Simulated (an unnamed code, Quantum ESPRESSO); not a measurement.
**AlAs (001), zinc blende: biaxial strain and the free axis**

A thin film takes the in-plane lattice of its substrate and is free along the normal. How do the free axis and the stress follow the misfit? The strained cell has c along the film normal; unstrained it is a = 4.0122 Å, b = 4.0122 Å, c = 5.6742 Å, α = 90.00°, β = 90.00°, γ = 90.00°, with 4 atoms.

Calculated with Quantum ESPRESSO 7.5, PBEsol, PseudoDojo 0.4.1 norm-conserving potentials, cutoff 1170 eV, Fermi–Dirac smearing 0.02 eV, k-mesh 7×7×5, no spin polarisation, no spin-orbit coupling.

Relaxed positions at 0 %:

```csv
atom,x,y,z
As,0.5000,0.0000,0.7500
As,0.0000,0.5000,0.2500
Al,0.0000,0.0000,0.0000
Al,0.5000,0.5000,0.5000
```

| ε∥ (%) | a (Å) | c (Å) | ε⊥ (%) | σ (GPa, tension positive) |
| --- | --- | --- | --- | --- |
| −3 | 3.8919 | 5.8374 | 2.877 | −3.62 |
| −2 | 3.9320 | 5.7834 | 1.925 | −2.35 |
| 0 | 4.0122 | 5.6730 | −0.020 | −0.03 |
| 1 | 4.0523 | 5.6147 | −1.048 | 1.01 |
| 2 | 4.0925 | 5.5561 | −2.081 | 1.99 |
| 3 | 4.1326 | 5.4943 | −3.170 | 2.89 |

**Question.** Fit both responses and give the free strain and the stress at −1 %, a row left out above.

Least squares with y = y0 + y1 ε + y2 ε² (ε in %) gives ε⊥ = −0.024 + (−1.0061) ε + (−0.0137) ε² and σ = −0.03 + (1.085) ε + (−0.037) ε² GPa. The linear terms put the ratio of free to applied strain at −1.006 and the biaxial modulus at 108 GPa.

At −1 % the free strain comes out as 0.969 %. The run itself gives 0.961 %, so the estimate misses by 0.008 %; the fitted rows themselves lie up to 0.009 % off the law.

The stress comes out as −1.16 GPa. The run itself gives −1.15 GPa, so the estimate misses by 0.01 GPa, a rounding's worth.

For a cubic crystal strained in (001), ε⊥/ε∥ = −R with R = 2C12/C11, the modulus is C11 + C12 − 2C12²/C11 = C11(1 + R/2 − R²/2), so C11 = 109 GPa and C12 = 55 GPa.

The negative ε² term means that the crystal stiffens in compression and softens in tension.

The same fit over all rows at other levels or in other programs gives the strain ratio = −1.008 with PBEsol (Quantum ESPRESSO, GBRV), −1.014 with LDA (Quantum ESPRESSO, GBRV) and −1.010 with PBEsol (unnamed code).

Measured cost of this study's runs, whether or not they are used above (AlAs), on shared hosts:

| program | run | level | atoms | k-mesh | cutoff | hardware | runs | wall time |
| --- | --- | --- | --- | --- | --- | --- | --- | --- |
| unnamed code | cell relaxation | PBEsol | 2 | 9×9×9 | 600 eV | 8 threads of Arm Neoverse V1 | 1 | 2.7 s |
| unnamed code | cell relaxation and bands | PBEsol | 4 | 7×7×5 | 600 eV | 8 threads of Arm Neoverse V1 | 7 | 7.3 to 8.7 s each |

[Logs are printed without paths, hosts, clocks, repeated set-up lines and the standing remarks that a program may print on its own settings, such as how far it seeks lower states.]
